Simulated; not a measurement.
**Phonons of Ta3BiC antiperovskite**

It takes space group Pm-3m (No. 221, cubic). Conventional cell: a = 4.396 Å, b = 4.396 Å, c = 4.396 Å, α = 90.00°, β = 90.00°, γ = 90.00°. Bi has 12 Ta at 3.11 Å nearest. Nearest to Ta lie 2 C at 2.20 Å and 4 Bi at 3.11 Å and 8 Ta at 3.11 Å. C has 6 Ta at 2.20 Å nearest. Farther neighbours are not listed.

```xyz
5
Lattice="4.3959 0.0000 0.0000 0.0000 4.3959 0.0000 0.0000 0.0000 4.3959" Properties=species:S:1:pos:R:3 pbc="T T T"
Bi    0.0000    0.0000    0.0000
Ta    2.1979    2.1979    0.0000
Ta    2.1979    0.0000    2.1979
Ta    0.0000    2.1979    2.1979
C     2.1979    2.1979    2.1979
```

```yaml
method: DFT PBE, scalar-relativistic, plane waves, PAW
program: unnamed code
settings_of_one_run: cutoff 420 eV, 6×6×6 k-mesh, Methfessel-Paxton occupations, smearing width 0.2 eV, 2×2×2 q-mesh
cost: 6 runs, 4.4 min in all on 4 threads of Arm Neoverse V2, shared host (the runs of this entry)
notes: The structure was built from a prototype and need not be the compound’s stable phase. The program’s warnings: eigensolver not converged and vibrations at or below zero. No spin–orbit coupling, which matters for Bi and Ta. The structure is a hand-built model. The structure was built by hand as an ordered model, and its stability against other phases was not tested.
phonon_run_of_the_rows_without_a_label_of_their_own: PBE, q 2×2×2, k 6×6×6
softest_mode_on_the_q_mesh: -101 cm⁻¹ at q = (0, 0.5, 0)
highest_frequency_solved_or_plainly_interpolated: 590 cm⁻¹
```

The lattice is dynamically unstable at this level: a mode at q = (0, 0.5, 0) is imaginary, 101i cm⁻¹, so no harmonic coupling constant or resistivity is defined for this structure. These meshes are coarse, and single modes of a metal can move by tens of cm⁻¹ with the k mesh. Spin–orbit coupling, left out here, matters for Bi and Ta.

[Logs are printed without paths, hosts, clocks, repeated set-up lines and the standing remarks that a program may print on its own settings, such as how far it seeks lower states.]

[Hosts, paths, dates, database ids (printed as entryN), source tags and the programs' standing remarks are cut or masked in the printed files.]
